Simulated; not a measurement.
Rows from a G0W0 calculation on H6PbCBr3N (CH3NH3PbBr3) (G0W0 on PBEsol, plane waves, PAW; 4×4×4 mesh, 830 empty bands, screening to 150 eV), in eV. Spin-orbit coupling is left out.

The structure was built from a prototype and need not be the compound's stable phase.

| row | k | band | start | Σx | Σc at the solution | Vxc |
| --- | --- | --- | --- | --- | --- | --- |
| A | (-0.500, -0.500, -0.500) | v2 | 1.445 | -19.414 | 2.529 | -15.680 |
| B | (-0.500, -0.500, -0.500) | c1 | 4.723 | -8.678 | -3.353 | -12.436 |
| C | (-0.500, -0.500, -0.500) | v1 | 2.720 | -18.555 | 0.645 | -17.171 |
| D | (-0.500, -0.500, -0.500) | c2 | 4.758 | -8.325 | -3.376 | -12.127 |
| E | (-0.500, -0.500, -0.500) | v3 | 1.443 | -19.428 | 2.518 | -15.716 |
| F | (-0.500, -0.500, -0.500) | c3 | 5.040 | -8.820 | -3.353 | -12.576 |

Give the quasiparticle energies and the shift of each level.

The quasiparticle equation reads E = start + Σx + Σc(E) − Vxc.

| row | E (eV) | shift (eV) |
| --- | --- | --- |
| A | 0.239 | −1.205 |
| B | 5.127 | +0.405 |
| C | 1.981 | −0.738 |
| D | 5.184 | +0.426 |
| E | 0.248 | −1.195 |
| F | 5.443 | +0.403 |

The gap over the computed points goes from 2.00 eV to 3.15 eV.

Limits: not at the basis limit; no spin-orbit coupling.

Cost of the run (G0W0, PBEsol, H6PbCBr3N, 12 atoms, k-mesh 4×4×4, cutoff 420 eV, 830 empty bands, screening cutoff 150 eV, contour deformation): 3.7 min of wall time on 1 × NVIDIA H100 80GB HBM3 (shared by up to 6 runs) with 3 threads of AMD EPYC 7R13 (Zen 3), shared host.

[Runs of the session that timed out or met a known fault of the program may be left out.]

[Cells called generated may have been cut or substituted from an entry of the Crystallography Open Database or the Materials Project.]

[Hosts, paths, dates, database ids (printed as entryN), source tags and the programs' standing remarks are cut or masked in the printed files.]
